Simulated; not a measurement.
**How fast states decay through LaCBrN2**

A new crystal, LaCBrN2: structure, gap and complex bands. It is built by putting Br for F in the LaCN2F structure of space group Cmcm, with the volume rescaled by atomic radii. The parent structure comes from the Materials Project.

Program: an electronic-structure code. Level of theory: LDA DFT, plane waves, PAW files, in the first sound run; inputs show where later runs differ. Results are calculated unless marked as measured.

Report form: the programs' logs are mostly left out.

The structure was built from a prototype and need not be the compound's stable phase.

## Step 1: Starting point

The structure is orthorhombic, space group Cmcm (No. 63). The conventional cell has a = 4.148 Å, b = 9.338 Å, c = 8.370 Å, α = 90.00°, β = 90.00°, γ = 90.00°. Nearest to La lie 3 Br at 2.77 to 2.83 Å and 6 N at 2.78 to 2.88 Å and 6 C at 3.33 to 3.60 Å. Nearest to C lie 2 N at 1.31 Å and 4 Br at 3.04 Å and 6 La at 3.33 to 3.60 Å. Nearest to N lie 1 C at 1.31 Å and 3 La at 2.78 to 2.88 Å. Br has 3 La at 2.77 to 2.83 Å nearest. It derives from LaCN2F. Br for F in the LaCN2F structure of space group Cmcm. Farther neighbours and most contacts between anions are not listed.

Coordinates:

```
La C N Br
1.0
     2.07381   -4.66902    0.00000
     2.07381    4.66902    0.00000
     0.00000    0.00000    8.37006
La C N Br
2 2 4 2
Direct
  0.22218 0.77782 0.25000
  0.77782 0.22218 0.75000
  0.50000 0.50000 0.50000
  0.50000 0.50000 0.00000
  0.63208 0.36792 0.05262
  0.36792 0.63208 0.55262
  0.63208 0.36792 0.44738
  0.36792 0.63208 0.94738
  0.08119 0.91881 0.75000
  0.91881 0.08119 0.25000
```

## Step 2: Relaxing the new crystal

The substituted atoms don't fit the parent's cell, so cell and atoms relax together. A small smearing keeps the run stable in case the gap closes on the way.

Contents of input.yaml:

```yaml
crystal:
  lattice:
    - [2.0738065027, -4.6690226455, 0.0]
    - [2.0738065027, 4.6690226455, 0.0]
    - [0.0, 0.0, 8.3700627132]
  atoms:
    - { symbol: La, position: [0.222184, 0.777816, 0.25] }
    - { symbol: La, position: [0.777816, 0.222184, 0.75] }
    - { symbol: C, position: [0.5, 0.5, 0.5] }
    - { symbol: C, position: [0.5, 0.5, 0.0] }
    - { symbol: "N", position: [0.632076, 0.367924, 0.052619] }
    - { symbol: "N", position: [0.367924, 0.632076, 0.552619] }
    - { symbol: "N", position: [0.632076, 0.367924, 0.447381] }
    - { symbol: "N", position: [0.367924, 0.632076, 0.947381] }
    - { symbol: Br, position: [0.08119, 0.91881, 0.75] }
    - { symbol: Br, position: [0.91881, 0.08119, 0.25] }
kpoints:
  mp_grid: { grid: [6, 6, 4] }
scf:
  occupations: { method: gaussian, width: 0.03 }
hamiltonian:
  xc: lda
output:
  forces: true
  stress: true
relax:
  f_tol: 0.02
  max_steps: 60
  cell: {}
```

Launch:

```bash
> dft run input.yaml --threads 2 --pin off --max-ram 4096MiB --backend cpu --events-out ev --progress --plain --runs-dir out
```

Elapsed: 2 min, on 2 threads of Intel Xeon Platinum 8488C (Sapphire Rapids), shared host; peak memory 0.64 GiB; 3.8 min of CPU time.

Step by step:

```
step  energy less that of the first step (eV)  largest force component (eV/Å)  pressure (GPa)  volume (Å³)
   1                                   0.0000                          4.5583           -7.61       162.09
   2                                  -1.3422                          1.3958           -3.91       160.05
   3                                  -1.6885                          0.3913            1.95       151.89
   4                                  -1.7683                          0.1449            0.08       153.03
   5                                  -1.8051                          0.0931           -0.13       152.20
   6                                  -1.8217                          0.3202            0.26       151.27
   7                                  -1.8318                          0.2062           -0.15       152.77
   8                                  -1.8366                          0.0370           -0.01       152.14
   9                                  -1.8373                          0.0344            0.07       151.85
  10                                  -1.8372                          0.0055           -0.01       152.13
 11*                                  -1.8635                          0.0051            0.17       152.13
  12                                  -1.8673                          0.0980           -0.23       152.63
  13                                  -1.8698                          0.0490            0.18       152.09
  14                                  -1.8695                          0.0045           -0.01       152.25
 15*                                  -1.8709                          0.0045            0.01       152.25
  16                                  -1.8710                          0.0005            0.00       152.25
 17*                                  -1.8711                          0.0006            0.00       152.25
```

Relaxation steps marked * repeat the geometry before them on a plane-wave basis chosen anew for their cell, so energy and pressure can jump there. Relaxation step 9 was tried and not accepted.

The run keeps the 8 symmetry operations that it works with, so distortions that break them were not tested.

```
     cell as run  before   after   change
           a (Å)   5.109   5.320   +4.1 %
           b (Å)   5.109   5.320   +4.1 %
           c (Å)   8.370   6.982  -16.6 %
           γ (°)  132.10  129.60   -1.9 %
volume (Å³/atom)   16.21   15.23   -6.1 %
```

The atoms that moved most (Å, as changes of fractional coordinates times the final cell):

```
atom     dx      dy      dz  length
 La2  0.000  -0.112   0.000   0.112
 La1  0.000   0.112   0.000   0.112
  N8  0.000  -0.076   0.078   0.109
  N5  0.000   0.076  -0.078   0.109
  N7  0.000   0.076   0.078   0.109
  N6  0.000  -0.076  -0.078   0.109
Br10  0.000   0.067   0.000   0.067
 Br9  0.000  -0.067   0.000   0.067
```

Final coordinates:

```
La C N Br
1.0
     2.26499   -4.81388    0.00000
     2.26499    4.81388    0.00000
     0.00000    0.00000    6.98187
La C N Br
2 2 4 2
Direct
  0.21054 0.78946 0.25000
  0.78946 0.21054 0.75000
  0.50000 0.50000 0.50000
  0.50000 0.50000 0.00000
  0.62418 0.37582 0.04148
  0.37582 0.62418 0.54148
  0.62418 0.37582 0.45852
  0.37582 0.62418 0.95852
  0.08818 0.91182 0.75000
  0.91182 0.08818 0.25000
```

Numbers from this step:

```yaml
free_energy: -19532.1933 eV
fermi_energy: 9.971 eV
pressure: 0.003772 GPa
```

The largest force component on a free atom ends at 5.8e-4 eV/Å.

## Step 3: Band edges

The energy window and the wavevectors of the next steps follow from the band edges, so these are searched first, off the mesh as well.

Contents of input.yaml:

```yaml
crystal:
  lattice:
    - [2.2649854961, -4.8138813468, 0.0]
    - [2.2649854961, 4.8138813468, 0.0]
    - [0.0, 0.0, 6.981872285]
  atoms:
    - { symbol: La, position: [0.2105419187, 0.7894580813, 0.25] }
    - { symbol: La, position: [0.7894580813, 0.2105419187, 0.75] }
    - { symbol: C, position: [0.5, 0.5, 0.5] }
    - { symbol: C, position: [0.5, 0.5, 0.0] }
    - { symbol: "N", position: [0.6241763915, 0.3758236085, 0.0414773722] }
    - { symbol: "N", position: [0.3758236085, 0.6241763915, 0.5414773722] }
    - { symbol: "N", position: [0.6241763915, 0.3758236085, 0.4585226278] }
    - { symbol: "N", position: [0.3758236085, 0.6241763915, 0.9585226278] }
    - { symbol: Br, position: [0.0881754577, 0.9118245423, 0.75] }
    - { symbol: Br, position: [0.9118245423, 0.0881754577, 0.25] }
kpoints:
  mp_grid: { grid: [6, 6, 4] }
  band_path: { path: [VBM, CBM], npoints: 30 }
scf:
  occupations: { method: fixed }
hamiltonian:
  xc: lda
output:
  eigenvalues: true
  write_potential: true
  write_density: true
  volumetric_format: npy
```

Elapsed: 21 s, on 2 threads; peak memory 0.58 GiB; 41 s of CPU time.

This step gave:

- Fermi energy: 8.619 eV
- gap on the k-mesh: 2.704 eV
- gap on path: 2.704 eV, by band count; negative where bands overlap
- direct gap on path: 2.704 eV
- edge places on path: 0, 2.774 1/A along the path

Electronic bands along the path, in eV, zero at the Fermi level (highest filled level under fixed occupations); v1 is the highest filled band, c1 the lowest empty one:

```
  point     v4     v3     v2     v1    c1    c2    c3    c4
    VBM  -1.09  -0.99  -0.72   0.00  2.70  2.71  2.92  2.94
halfway  -1.34  -1.28  -1.00  -0.88  3.00  3.14  3.15  3.17
    CBM  -1.09  -0.99  -0.72   0.00  2.70  2.71  2.92  2.94
```

The searched edges give 2.70 eV, as on the mesh.

## Step 4: Complex bands

This step: LDA DFT, plane waves, PAW files; complex bands by layer matching along the plane's normal.

The same crystal is laid in a cell whose first two vectors span the (001) plane (indices of the standard conventional cell, whose axes can be ordered otherwise than in the bulk input). At fixed energy and wavevector in the plane the solver finds all kz, real and complex. A few wavevectors are listed, (0, 0), (-0.5, 0) and (0.5, 0) (two of them one point) in units of the plane's reciprocal vectors; the slowest state needn't be among them.

Contents of input.yaml:

```yaml
crystal:
  lattice:
    - [5.320113995, 0.0, 0.0]
    - [1.92858999, 4.098923986, 0.0]
    - [0.0, 0.0, 6.981872285]
  atoms:
    - { symbol: La, position: [0.4210838374, 0.7894580813, 0.25] }
    - { symbol: La, position: [0.5789161626, 0.2105419187, 0.75] }
    - { symbol: C, position: [0.0, 0.5, 0.5] }
    - { symbol: C, position: [0.0, 0.5, 0.0] }
    - { symbol: "N", position: [0.248352783, 0.3758236085, 0.0414773722] }
    - { symbol: "N", position: [0.751647217, 0.6241763915, 0.5414773722] }
    - { symbol: "N", position: [0.248352783, 0.3758236085, 0.4585226278] }
    - { symbol: "N", position: [0.751647217, 0.6241763915, 0.9585226278] }
    - { symbol: Br, position: [0.1763509154, 0.9118245423, 0.75] }
    - { symbol: Br, position: [0.8236490846, 0.0881754577, 0.25] }
kpoints:
  mp_grid: { grid: [6, 6, 4] }
scf:
  occupations: { method: fixed }
hamiltonian:
  xc: lda
output:
  eigenvalues: true
  transmission:
    leads: [[0, 0]]
    kpoints: [[0.0, 0.0], [-0.5, 0.0], [0.5, 0.0]]
    e_range: [-1.0, 3.7]
    de: 0.08
```

Elapsed: 78 s, on 2 threads; peak memory 0.84 GiB.

This step gave:

```
level to which the leads are filled                       : 1.352 eV from the Fermi level
decay constant at the filling level, zone centre          : 0.4084 Å⁻¹
decay constant at the filling level, slowest listed point : 0.3693 Å⁻¹
```

K parallel (0, 0); values up to 1.5 1/Å, a degenerate pair printed once or twice; energies at which all values exceed this have no row. Im kz of the slowest decaying states against energy, zero at the highest filled level on the SCF mesh:

```
energy (eV)  decay 1 (Å⁻¹)  decay 2 (Å⁻¹)  decay 3 (Å⁻¹)  decay 4 (Å⁻¹)
      -1.00          0.292          0.297          0.368          0.481
      -0.84          0.199          0.249          0.281          0.350
      -0.60          0.305          0.401          0.418          0.421
      -0.44          0.353          0.441          0.442          0.452
      -0.28          0.392          0.439          0.455          0.490
      -0.04          0.436          0.440          0.469          0.533
       0.12          0.434          0.467          0.475          0.536
       0.28          0.433          0.480          0.491          0.532
       0.52          0.429          0.485          0.523          0.526
       0.68          0.426          0.486          0.522          0.542
       0.84          0.423          0.487          0.517          0.560
       1.08          0.417          0.486          0.509          0.585
       1.24          0.411          0.484          0.502          0.601
       1.40          0.405          0.482          0.495          0.617
       1.56          0.398          0.478          0.487          0.616
       1.80          0.386          0.471          0.472          0.609
       1.96          0.376          0.460          0.464          0.602
       2.12          0.364          0.446          0.456          0.592
       2.36          0.344          0.420          0.440          0.570
       2.52          0.326          0.396          0.424          0.547
       2.68          0.305          0.363          0.402          0.515
       2.92          0.252          0.255          0.337          0.423
       3.08          0.205          0.209          0.313          0.316
       3.24          0.136          0.255          0.289          0.338
       3.48          0.312          0.337          0.344          0.371
       3.64          0.358          0.361          0.367          0.474
```

K parallel (-0.5, 0); values up to 1.5 1/Å, a degenerate pair printed once or twice; energies at which all values exceed this have no row. The Im kz of the slowest decaying states by energy, zero at the highest filled level on the SCF mesh:

```
energy (eV)  decay 1 (Å⁻¹)  decay 2 (Å⁻¹)  decay 3 (Å⁻¹)  decay 4 (Å⁻¹)
      -1.00         0.0343          0.141          0.490          0.575
      -0.84          0.209          0.402          0.575          0.585
      -0.60          0.272          0.338          0.415          0.573
      -0.44          0.302          0.430          0.452          0.571
      -0.28          0.326          0.475          0.479          0.567
      -0.04          0.352          0.508          0.509          0.562
       0.12          0.182          0.364          0.521          0.522
       0.28          0.264          0.373          0.528          0.533
       0.52          0.331          0.382          0.530          0.545
       0.68          0.356          0.385          0.528          0.551
       0.84          0.369          0.386          0.523          0.554
       1.08          0.375          0.384          0.510          0.555
       1.24          0.372          0.381          0.498          0.556
       1.40          0.365          0.376          0.484          0.554
       1.56          0.354          0.369          0.468          0.550
       1.80          0.330          0.354          0.437          0.541
       1.96          0.308          0.341          0.412          0.532
       2.12          0.281          0.325          0.381          0.520
       2.36          0.226          0.293          0.319          0.493
       2.52          0.172          0.255          0.263          0.465
       2.68         0.0642          0.108          0.220          0.418
       2.92         0.0387         0.0670          0.317          0.458
       3.08          0.358          0.390          0.394          0.441
       3.24         0.0555          0.193          0.370          0.420
       3.48          0.269          0.306          0.743          0.787
       3.64          0.243          0.332          0.382          0.707
```

K parallel (0.5, 0); values up to 1.5 1/Å, a degenerate pair printed once or twice; energies at which all values exceed this have no row. Table of Im kz of the slowest decaying states by energy, zero at the highest filled level on the SCF mesh:

```
energy (eV)  decay 1 (Å⁻¹)  decay 2 (Å⁻¹)  decay 3 (Å⁻¹)  decay 4 (Å⁻¹)
      -1.00         0.0343          0.141          0.490          0.575
      -0.84          0.209          0.402          0.575          0.585
      -0.60          0.272          0.338          0.415          0.573
      -0.44          0.302          0.430          0.452          0.571
      -0.28          0.326          0.475          0.479          0.567
      -0.04          0.352          0.508          0.509          0.562
       0.12          0.182          0.364          0.521          0.522
       0.28          0.264          0.373          0.528          0.533
       0.52          0.331          0.382          0.530          0.545
       0.68          0.356          0.385          0.528          0.551
       0.84          0.369          0.386          0.523          0.554
       1.08          0.375          0.384          0.510          0.555
       1.24          0.372          0.381          0.498          0.556
       1.40          0.365          0.376          0.484          0.554
       1.56          0.354          0.369          0.468          0.550
       1.80          0.330          0.354          0.437          0.541
       1.96          0.308          0.341          0.412          0.532
       2.12          0.281          0.325          0.381          0.520
       2.36          0.226          0.293          0.319          0.493
       2.52          0.172          0.255          0.263          0.465
       2.68         0.0642          0.108          0.220          0.418
       2.92         0.0387         0.0670          0.317          0.458
       3.08          0.358          0.390          0.394          0.441
       3.24         0.0555          0.193          0.370          0.420
       3.48          0.269          0.306          0.743          0.787
       3.64          0.243          0.332          0.382          0.707
```

At the listed wavevectors the last open channel is at -0.04 eV and the next at +2.76 eV on the grid. At +1.32 eV, the grid energy nearest the filling level (the middle of the gap on the SCF mesh), the slowest state at the listed wavevectors decays with κ = 0.369 Å⁻¹, its amplitude falling by e over 2.7 Å. Through 1 nm of this crystal that state's transmission falls by exp(−2 × 0.369 Å⁻¹ × 10 Å) = 6.2e-4.

## Step 5: Decay over the two-dimensional zone

The listed points could miss the slowest state, so one energy near mid-gap is solved on a mesh of 8×8.

Changes to input.yaml since step 4:

```diff
@@ -24,6 +24,2 @@
   eigenvalues: true
-  transmission:
-    leads: [[0, 0]]
-    kpoints: [[0.0, 0.0], [-0.5, 0.0], [0.5, 0.0]]
-    e_range: [-1.0, 3.7]
-    de: 0.08
+  transmission: { leads: [[0, 0]], kmesh: [8, 8], e_range: [1.35, 1.36], de: 0.05 }
```

Elapsed: 23 s, on 2 threads; peak memory 0.75 GiB.

This step gave:

| Quantity | Value |
| --- | --- |
| least decay constant on the mesh | 0.3568 Å⁻¹ |

Slowest decay constant (1/Å; 0 where a channel is open) over k1 and k2. At 1.3500 eV from the Fermi level.

Ten even steps from '0' (0.357) to '9' (0.488):
```
55556776
34337973
11136631
00053500
11366311
33797334
56776555
65556555
```
Columns: k1 (b1) from -0.5 to 0.375; rows upwards: k2 (b2) from -0.5 to 0.375.

The least value on the mesh is 0.357 Å⁻¹ at +1.35 eV. At that energy the listed points give about 0.368 Å⁻¹ by interpolation, so the mesh holds no clearly slower state.

## Step 6: Band edges at another level

This step: LDA DFT, plane waves, norm-conserving files.

The edges again with norm-conserving files, at the same atoms.

Contents of input.yaml:

```yaml
crystal:
  lattice:
    - [2.2649854961, -4.8138813468, 0.0]
    - [2.2649854961, 4.8138813468, 0.0]
    - [0.0, 0.0, 6.981872285]
  atoms:
    - { symbol: La, position: [0.2105419187, 0.7894580813, 0.25] }
    - { symbol: La, position: [0.7894580813, 0.2105419187, 0.75] }
    - { symbol: C, position: [0.5, 0.5, 0.5] }
    - { symbol: C, position: [0.5, 0.5, 0.0] }
    - { symbol: "N", position: [0.6241763915, 0.3758236085, 0.0414773722] }
    - { symbol: "N", position: [0.3758236085, 0.6241763915, 0.5414773722] }
    - { symbol: "N", position: [0.6241763915, 0.3758236085, 0.4585226278] }
    - { symbol: "N", position: [0.3758236085, 0.6241763915, 0.9585226278] }
    - { symbol: Br, position: [0.0881754577, 0.9118245423, 0.75] }
    - { symbol: Br, position: [0.9118245423, 0.0881754577, 0.25] }
kpoints:
  mp_grid: { grid: [6, 6, 4] }
  band_path: { path: [VBM, CBM], npoints: 30 }
scf:
  occupations: { method: fixed }
hamiltonian:
  xc: lda
  pseudopotentials: { kind: nc }
output:
  eigenvalues: true
```

Run time: 0.04 s. Hardware: 2 threads; peak memory 0.093 GiB.

The input was rejected at the start.

The program's message: “Error: no pseudopotential record for La at <dir> Nothing was run.”

(Continued in part 2 of 2.)

[Logs are printed without paths, hosts, clocks, repeated set-up lines and the standing remarks that a program may print on its own settings, such as how far it seeks lower states.]

[Hosts, paths, dates, database ids (printed as entryN), source tags and the programs' standing remarks are cut or masked in the printed files.]

[New means built here by substitution; the compound itself may be known and measured.]
